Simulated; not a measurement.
# Vibrations at V_Al-H4 in AlP (F-43m)

Aim: the vibrational modes that V_Al-H4 brings to AlP (F-43m) at charge +1. Model: a cell of 64 host atoms with 1 Al taken out and 4 H put in, relaxed beforehand.

Main program and level: unnamed code; plane-wave PAW DFT, PBE; finite-displacement force constants among the atoms nearest to a defect, the others at rest.

## 1. Set-up

The cell holds 67 atoms: 31 Al, 32 P and 4 H. Cell: a = 11.014 Å, b = 11.014 Å, c = 11.014 Å, α = 90.0°, β = 90.0°, γ = 90.0°. It derives from AlP (space group F-43m). Nearest the centre at fractional (0.500, 0.500, 0.500): H64 at 1.22 Å, H66 at 1.22 Å, H67 at 1.23 Å, H65 at 1.23 Å, P8 at 2.64 Å, P46 at 2.64 Å, P53 at 2.64 Å, P31 at 2.64 Å. The cell carries charge +1.

The cell's shortest repeat is 11.0 Å.

## 2. Vibrational modes, charge +1

Displacing only the atoms next to the defect is far cheaper than the whole cell and serves for modes that stay there; each atom costs up to six self-consistent solves.

The 14 atoms nearest to the defect's starting centre are displaced in turn, the others stay at rest.

The choice cuts a shell of neighbours at 3.97 Å, so modes on the outermost atoms depend on the cut, which can also split degenerate modes.

phon.qp1/input.yaml reads:

```yaml
crystal:
  lattice:
    - [11.01445076, 0.0, 0.0]
    - [0.0, 0.0, -11.01445076]
    - [0.0, 11.01445076, 0.0]
  atoms:
    - { symbol: Al, position: [1.035454e-05, 0.00030673463, 5.330357e-05] }
    - { symbol: Al, position: [-0.00033124455, 0.24977283071, 0.2495334706] }
    - { symbol: Al, position: [0.24951027355, -1.326113e-05, 0.2495322434] }
    - { symbol: Al, position: [0.24949425506, 0.24979876422, -0.00028305692] }
    - { symbol: P, position: [0.12351570295, 0.12380242656, 0.37412503956] }
    - { symbol: P, position: [0.12350927478, 0.37436924425, 0.12356445807] }
    - { symbol: P, position: [0.37410306501, 0.12385130629, 0.12357663307] }
    - { symbol: P, position: [0.36163872143, 0.36196606389, 0.36172212286] }
    - { symbol: Al, position: [-2.54635e-06, 0.0002856169, 0.50004932585] }
    - { symbol: Al, position: [0.00033041525, 0.24980785146, 0.7505586643] }
    - { symbol: Al, position: [0.24947991011, 0.00062009519, 0.75056228195] }
    - { symbol: Al, position: [0.24512140124, 0.24542443583, 0.5024937882] }
    - { symbol: P, position: [0.1248959524, 0.12520518587, 0.87515028886] }
    - { symbol: P, position: [0.12446681092, 0.37519436781, 0.6251665629] }
    - { symbol: P, position: [0.37487011923, 0.12473688516, 0.62516661682] }
    - { symbol: P, position: [0.37490625197, 0.37518289533, 0.8756006016] }
    - { symbol: Al, position: [1.189053e-05, 0.50029638671, 2.839091e-05] }
    - { symbol: Al, position: [0.00032703992, 0.75082876915, 0.2495360889] }
    - { symbol: Al, position: [0.24511610814, 0.50273491315, 0.2451856306] }
    - { symbol: Al, position: [0.24948654888, 0.75080675112, 0.00036758754] }
    - { symbol: P, position: [0.12444804661, 0.62543094046, 0.37492927644] }
    - { symbol: P, position: [0.12491136705, 0.8754123162, 0.12494452358] }
    - { symbol: P, position: [0.37486509933, 0.62540094042, 0.12449375912] }
    - { symbol: P, position: [0.3749018531, 0.87586177153, 0.3749262448] }
    - { symbol: Al, position: [1.009299e-05, 0.5003023835, 0.50004859532] }
    - { symbol: Al, position: [-0.00032649504, 0.75079023097, 0.75055181522] }
    - { symbol: Al, position: [0.24519112453, 0.49786077374, 0.75488616745] }
    - { symbol: Al, position: [0.24515405967, 0.75517187883, 0.49758930915] }
    - { symbol: P, position: [0.12354553412, 0.62620182265, 0.87650282185] }
    - { symbol: P, position: [0.12352218326, 0.87676190088, 0.6259637206] }
    - { symbol: P, position: [0.3617001634, 0.63867505803, 0.63838414978] }
    - { symbol: P, position: [0.37407674243, 0.87679990868, 0.87655053421] }
    - { symbol: Al, position: [0.50000679702, 0.00029557152, 7.392828e-05] }
    - { symbol: Al, position: [0.502454478, 0.24547228726, 0.2452051463] }
    - { symbol: Al, position: [0.75049813581, 0.00061388451, 0.24954023702] }
    - { symbol: Al, position: [0.75049962391, 0.24978109102, 0.00037211639] }
    - { symbol: P, position: [0.62511973488, 0.12475695082, 0.37493090147] }
    - { symbol: P, position: [0.62513587043, 0.37519688469, 0.12450116455] }
    - { symbol: P, position: [0.87508917885, 0.12518193367, 0.12494256345] }
    - { symbol: P, position: [0.87556795407, 0.37518645153, 0.37493009626] }
    - { symbol: Al, position: [0.5000133847, 0.00030590342, 0.50005822279] }
    - { symbol: Al, position: [0.49755449656, 0.24540884819, 0.75492191398] }
    - { symbol: Al, position: [0.75053727904, -1.921737e-05, 0.75055936932] }
    - { symbol: Al, position: [0.75486964512, 0.24544829223, 0.49759974855] }
    - { symbol: P, position: [0.62592079549, 0.12379569829, 0.87653484552] }
    - { symbol: P, position: [0.63833229358, 0.36193002024, 0.63840267416] }
    - { symbol: P, position: [0.87649616547, 0.12383532706, 0.62595969498] }
    - { symbol: P, position: [0.87647121043, 0.37438335231, 0.87653142796] }
    - { symbol: Al, position: [0.50001556313, 0.5003082849, 5.009117e-05] }
    - { symbol: Al, position: [0.49754480656, 0.75512644639, 0.24519627864] }
    - { symbol: Al, position: [0.75490579038, 0.4978651531, 0.24516511988] }
    - { symbol: Al, position: [0.75051922681, 0.75080653668, -0.00028297567] }
    - { symbol: P, position: [0.63835378069, 0.63860542903, 0.36170173703] }
    - { symbol: P, position: [0.6259104036, 0.87674754061, 0.1235867078] }
    - { symbol: P, position: [0.87650974995, 0.62622845481, 0.1235496121] }
    - { symbol: P, position: [0.87646478218, 0.87677267006, 0.37413905763] }
    - { symbol: Al, position: [0.50244784844, 0.75520435371, 0.75492641213] }
    - { symbol: Al, position: [0.75484122952, 0.50273274943, 0.75491196273] }
    - { symbol: Al, position: [0.75485473743, 0.75513783078, 0.50249574929] }
    - { symbol: P, position: [0.62511401236, 0.6254314994, 0.87559421142] }
    - { symbol: P, position: [0.62513679288, 0.87586227524, 0.62516884863] }
    - { symbol: P, position: [0.87554011901, 0.62539724716, 0.62516798747] }
    - { symbol: P, position: [0.87512423741, 0.87540343048, 0.87515213106] }
    - { symbol: H, position: [0.43576203619, 0.43620363027, 0.43594477473] }
    - { symbol: H, position: [0.43598585088, 0.56453499715, 0.56422508148] }
    - { symbol: H, position: [0.56408805762, 0.43610386823, 0.56423670885] }
    - { symbol: H, position: [0.56423385035, 0.56431256338, 0.43587745309] }
  host:
    repeats: [2, 2, 2]
    atoms:
      - { symbol: Al, position: [0.0, 0.0, 0.0] }
      - { symbol: Al, position: [0.0, 0.5, 0.5] }
      # ... 6 more atoms of the perfect host
total_charge: 1
basis:
  ecutwfc: 420
  xc_grid: 2
hamiltonian:
  xc: pbe
kpoints:
  mp_grid: { grid: [1, 1, 1] }
scf:
  occupations: { method: fermi_dirac, width: 0.01 }
  max_iter: 100
output: {}
checkpoint:
  read: "../qp1.relax_smeared.run"
  write: "../phon.qp1.run"
  compress: false
  write_wavefunctions: false
  write_every: 100000
phonons:
  supercell: [1, 1, 1]
  displaced_sites: [7, 11, 18, 26, 30, 33, 41, 43, 45, 52, 63, 64, 65, 66]
```

The run is started by

```
> dft run input.yaml --threads 4 --pin off --max-ram 7536MiB --backend cpu --events-out ev --progress --plain --runs-dir out
```

Numbers of over 12 decimals in the logs are rounded to 6 here.

The log of the run:

```text
[... repeated set-up lines and file paths are left out, and long positions are rounded to six places ...]
Engine: dft, aarch64-unknown-linux-gnu
Pseudopotentials: kind: paw
Pseudopotential: Al, paw, valence charge 3, recommended cutoff 420 eV (normal), Al.paw
Pseudopotential: P, paw, valence charge 5, recommended cutoff 420 eV (normal), P.paw
Pseudopotential: H, paw, valence charge 1, recommended cutoff 420 eV (normal), H.paw
Functional definition: PBE
  parameter kappa = 0.804
  parameter beta = 0.066725
  exchange = pbe_x(kappa = kappa, mu = beta*pi^2/3)
  correlation = pbe_c(beta = beta)
Crystal: 67 atoms, lattice volume = 1336.253 Å³
Basis set: ecut = 420 eV, 26001 PW (Γ), exchange–correlation on 150×150×150 points (8 copies of the dense FFT grid, shifted against one another)
Bands: 195, of which v1, the nominal top of the filled ones, is band 128 counted from 1 (127 counted from 0)
Symmetry: 1 space group operations
k-points: 1
Non-local potential: Al, projectors of the file, l = 0: 2, l = 1: 2, l = 2: 1
Non-local potential: P, projectors of the file, l = 0: 2, l = 1: 2, l = 2: 2
Non-local potential: H, projectors of the file, l = 0: 2, l = 1: 1
PAW form: soft (Blöchl's): semilocal exchange-correlation on the pseudo side does not see the compensation charge
PAW one-centre angular grid: Al, 110 points (default); XC on 64 Gauss nodes
PAW one-centre angular grid: P, 110 points (default); XC on 64 Gauss nodes
PAW one-centre angular grid: H, 110 points (default); XC on 64 Gauss nodes
Initial density: read from a saved state, or passed on in memory by an earlier SCF of this step, an earlier step, the calling program or the single point that the run made first
Initial wavefunctions: those read from a saved state, or passed on in memory by an earlier step or the calling program
Functional: x = pbe(κ = 0.804, μ = 0.219515), c = pbe(β = 0.066725)
iter 1 solved again at ethr=2.19e-11 eV; its pass at ethr=3.10e-3 eV (dr2=5.60e-8 eV) is discarded
SCF iter   1: F=—  HF=-40949.176762 eV  |F-HF|=—  |Δ(HF+E_count)|=         —  Δρ=1.95e-6  dr2=5.59e-8  ethr=2.19e-11  ⟨swp⟩=2.0  Hψ=545  notcnv=0
preconditioner: auto → Resta (q_TF=auto, 2.071 Å⁻¹)  ε∞=4.6  [insulator: Δε(μ)=1.738 eV  Ē_g=8.609 eV  σ=0.010 eV  W_gap=1.00  n_scr=202 (ndim 8)  ℏωp=16.3 eV  f_vac=0.000  D(μ)=0.00/eV (n_scr^D=0)  ε∞_Penn≈4.6]
SCF iter   2: F=—  HF=-40949.176762 eV  |F-HF|=—  |Δ(HF+E_count)|=   2.21e-8  Δρ=1.19e-6  dr2=1.89e-8  ethr=2.18e-11  ⟨swp⟩=1.0  Hψ=195  notcnv=0
SCF iter   3: F=—  HF=-40949.176762 eV  |F-HF|=—  |Δ(HF+E_count)|=   1.90e-8  Δρ=2.19e-7  dr2=8.64e-10  ethr=7.38e-12  ⟨swp⟩=2.0  Hψ=303  notcnv=0
SCF iter   4: F=-40949.176762 eV  HF=-40949.176762 eV  |F-HF|=2.91e-11  |Δ(HF+E_count)|=   1.11e-9  Δρ=4.62e-8  dr2=3.36e-11  ethr=1.00e-12  ⟨swp⟩=5.0  Hψ=755  notcnv=0
SCF 1 converged in 4 iterations: F = -40949.176762 eV  dr2 = 3.36e-11
[...]
SCF 2 converged in 8 iterations: F = -40949.176730 eV  dr2 = 4.89e-13
[...]
SCF 3 converged in 8 iterations: F = -40949.176727 eV  dr2 = 3.40e-12
[...]
SCF 4 converged in 8 iterations: F = -40949.176724 eV  dr2 = 4.52e-13
[...]
SCF 5 converged in 8 iterations: F = -40949.176727 eV  dr2 = 4.92e-12
[...]
SCF 6 converged in 8 iterations: F = -40949.176728 eV  dr2 = 4.44e-13
[...]
SCF 7 converged in 8 iterations: F = -40949.176729 eV  dr2 = 5.21e-12
[...]
SCF 8 converged in 7 iterations: F = -40949.176729 eV  dr2 = 6.18e-12
[...]
SCF 9 converged in 8 iterations: F = -40949.176728 eV  dr2 = 5.21e-12
[...]
SCF 10 converged in 8 iterations: F = -40949.176729 eV  dr2 = 4.98e-13
[...]
SCF 11 converged in 8 iterations: F = -40949.176728 eV  dr2 = 5.75e-12
[...]
SCF 12 converged in 7 iterations: F = -40949.176726 eV  dr2 = 5.66e-12
[...]
SCF 13 converged in 8 iterations: F = -40949.176725 eV  dr2 = 3.07e-12
[...]
SCF 14 converged in 8 iterations: F = -40949.176728 eV  dr2 = 4.96e-13
[...]
SCF 81 converged in 8 iterations: F = -40949.176729 eV  dr2 = 5.77e-12
[...]
SCF 82 converged in 7 iterations: F = -40949.176726 eV  dr2 = 5.68e-12
[...]
SCF 83 converged in 8 iterations: F = -40949.176726 eV  dr2 = 4.18e-12
[...]
SCF 84 converged in 8 iterations: F = -40949.176729 eV  dr2 = 4.22e-13
[...]
SCF 85 converged in 8 iterations: F = -40949.176727 eV  dr2 = 3.90e-12
SCF converged after 4 iterations
Free energy (F): -40949.176762 eV
Harris-Foulkes:  -40949.176762 eV  (|F-HF|=2.91e-11)
Internal energy: -40949.176762 eV  (E = F + TS)
E sigma→0 (E₀):  -40949.176762 eV
Fermi energy:    5.563160 eV
--- Per-component energies (eV) ---
  E_band       = 74.530618
  E_kinetic    = 3022.762271
  E_local      = -2822.879567  (includes V_loc(G=0)·N_el)
  E_nonlocal   = 1416.302635
  E_hartree    = 852.026048
  E_xc         = -3234.513378
  E_vxc        = -2884.980957  (∫ρ·V_xc dr)
  E_paw        = -32713.825959  (= ΣΔE_a)
  E_vpaw       = -360.721037  (= ΣTr[D̂ρ^β])
  E_aug_tail   = -0.004826  (compensation charges beyond the density's cutoff)
  E_ewald      = -7469.043986
  E_smearing   = -0.000000  (= −TS)
  E_closure    = -0.000000  (closes the sum)
  E_deformation_potential = 11.706987  (in the stress; not in F)
  Σ components = -40949.176762   (vs F -40949.176762, Δ=0.00e0)
--- Forces (eV/Å), atoms counted from 1 ---
  atom   1  Al    -0.00015340    -0.00024817     0.00030536
  atom   2  Al    -0.00004598     0.00023764    -0.00011749
  [... 5 atoms left out ...]
  atom   8  P     -0.00030646    -0.00032019     0.00010313
  [... 22 atoms left out ...]
  atom  31  P     -0.00053940    -0.00001884     0.00003355
  [... 2 atoms left out ...]
  atom  34  Al    -0.00019639     0.00013785    -0.00001616
  [... 9 atoms left out ...]
  atom  44  Al    -0.00040397     0.00002903     0.00034646
  [... 1 atom left out ...]
  atom  46  P      0.00008460     0.00004498    -0.00011954
  [... 6 atoms left out ...]
  atom  53  P     -0.00003990     0.00004202    -0.00011944
  [... 10 atoms left out ...]
  atom  64  H      0.00038540    -0.00007269     0.00022050
  atom  65  H     -0.00067922    -0.00030934     0.00012259
  atom  66  H      0.00028232    -0.00031441    -0.00010397
  atom  67  H     -0.00010232    -0.00037756    -0.00093084
  max |Σ_I F_I| component: 3.01e-7 eV/Å
--- Band table (eV) ---
  k-point 0: bands = ["-6.7426", "-6.0406", "-6.0002", "-6.0001", [... 187 left out ...] "10.7069", "10.7069", "10.7070", "10.7316"]
--- Phonons: 84 displaced members + reference (amplitude 0.0025 Å, Σ member SCF iterations 640) ---
  symmetry images taken by strict's conditions (phonons.symmetry_images: auto; settled by no image being taken that strict refuses)
  force constants formed among 14 of 67 sites (P 7, Al 11, Al 18, Al 26, P 30, Al 33, Al 41, Al 43, P 45, P 52, H 63, H 64, H 65, H 66); the other 53 at rest. The modes move the named sites alone.
  the frequencies, the zero-point energy and the sums are of the block with the acoustic sum rule laid on its rows. Row sums over every site: 1.3e-4 eV/Å² at the most
  transpose residual: 4.2e-5 eV/Å²
  largest component of a force at the reference: 9.3e-4 eV/Å on a named site, 6.4e-4 eV/Å on a site at rest
  frequencies among the named sites at Γ of the cell (cm⁻¹): 170.80 171.53 173.72 179.13 179.78 189.65 221.05 240.90 267.25 297.73 305.20 305.40 312.21 317.04 320.14 321.61 325.47 329.98 334.08 336.40 342.77 346.98 348.36 352.98 372.75 386.23 392.45 400.58 [...]
  unstable modes among the named sites: 0
  frequencies as built, with no sum rule (cm⁻¹): 170.80 171.53 173.72 179.13 179.78 189.65 221.05 240.90 267.25 297.73 305.20 305.40 312.21 317.04 320.14 321.61 325.47 329.97 334.08 336.40 342.77 346.98 348.36 352.98 372.75 386.23 392.45 400.58 404.17 404.82 [...]
  zero-point energy: 1.444728 eV/cell   skipped modes (ω ≤ 0): 0
  not written: the harmonic force-constant file, the file of eigenvectors (these modes' are written with the force constants), the density of states and the dispersion, which are of every site
```

The job ended after 6.4 min (4 threads of Arm Neoverse V2, shared host; peak memory 1.2 GiB; 25 min of CPU time).

Frequencies (cm⁻¹): 171, 172, 174, 179, 180, 190, 221, 241, 267, 298, 305, 305, 312, 317, 320, 322, 325, 330, 334, 336, 343, 347, 348, 353, 373, 386, 392, 401, 404, 405, 544, 544, 544, 594, 595, 606, 610, 612, 2397, 2397, 2397, 2412.

The highest modes, neighbours within 0.3 cm⁻¹ together, with the atoms that hold the largest share of the mass-weighted motion:

```
mode (cm⁻¹)  modes  mostly on  share
       2412      1  4 H atoms   0.97
       2397      3  4 H atoms   0.97
        612      1  3 H atoms   0.88
        610      1  4 H atoms   0.92
        606      1  4 H atoms   0.94
        595      1  4 H atoms   0.91
        594      1  4 H atoms   0.92
        544      2  4 H atoms   0.86
        544      1  4 H atoms   0.86
```

Displacements in the mode at 2412 cm⁻¹, the longest set to 1:

```
atom      x      y      z
 H64   0.58   0.58  -0.58
 H66  -0.58  -0.58  -0.58
 H65   0.57  -0.57   0.57
 H67  -0.57   0.57   0.57
  P8  -0.02  -0.02   0.02
 P46   0.02   0.02   0.02
 P31  -0.02   0.02  -0.02
 P53   0.02  -0.02  -0.02
```

## 3. Summary of results

- atoms displaced: 14
- highest modes: 2412, 2397 (3 modes), 612, 610 cm⁻¹
- highest mode lies on: 4 H atoms, share 0.97

**Reading.** The highest mode among the displaced atoms lies at 2412 cm⁻¹, with a share of 0.97 on 4 H atoms. More than 3 % above the host's highest zone-centre mode (482 cm⁻¹, from a linear-response run of the host's unit cell, which may be at another functional or a lower cutoff, so it is good to some per cent) lie 2412 cm⁻¹ (4 H atoms), 2397 cm⁻¹ (3 modes, 4 H atoms), 612 cm⁻¹ (3 H atoms), 610 cm⁻¹ (4 H atoms), 606 cm⁻¹ (4 H atoms), 595 cm⁻¹ (4 H atoms) and 4 more. A mode above the host's spectrum can't spread into the crystal, and holding atoms can only lower the highest mode, so that one is local unless the host has higher modes off the zone centre. In the relaxed cell the nearest neighbours of H64 are P8 at 1.42 Å, H67 at 2.00 Å and H65 at 2.00 Å. Deuterium moves the 2397 cm⁻¹ mode to 1723 cm⁻¹, a ratio of 1.391 against √2 = 1.414 for a hydrogen on a fixed wall. These values are harmonic: anharmonicity lowers a free stretch of hydrogen by some per cent, and for hydrogen in a short hydrogen bond or a bridge it is much larger. Limits: harmonic modes at zero temperature, the far atoms held, one cell of 67 atoms sampled at the zone centre, and PBE's own bond lengths, which move frequencies by a few per cent.

[Logs are printed without paths, hosts, clocks, repeated set-up lines and the standing remarks that a program may print on its own settings, such as how far it seeks lower states.]

[Hosts, paths, dates, database ids (printed as entryN), source tags and the programs' standing remarks are cut or masked in the printed files.]

[For some hosts the program warned that the k-mesh of the response run may be too coarse for force constants and the static dielectric constant; such warnings are not shown here.]
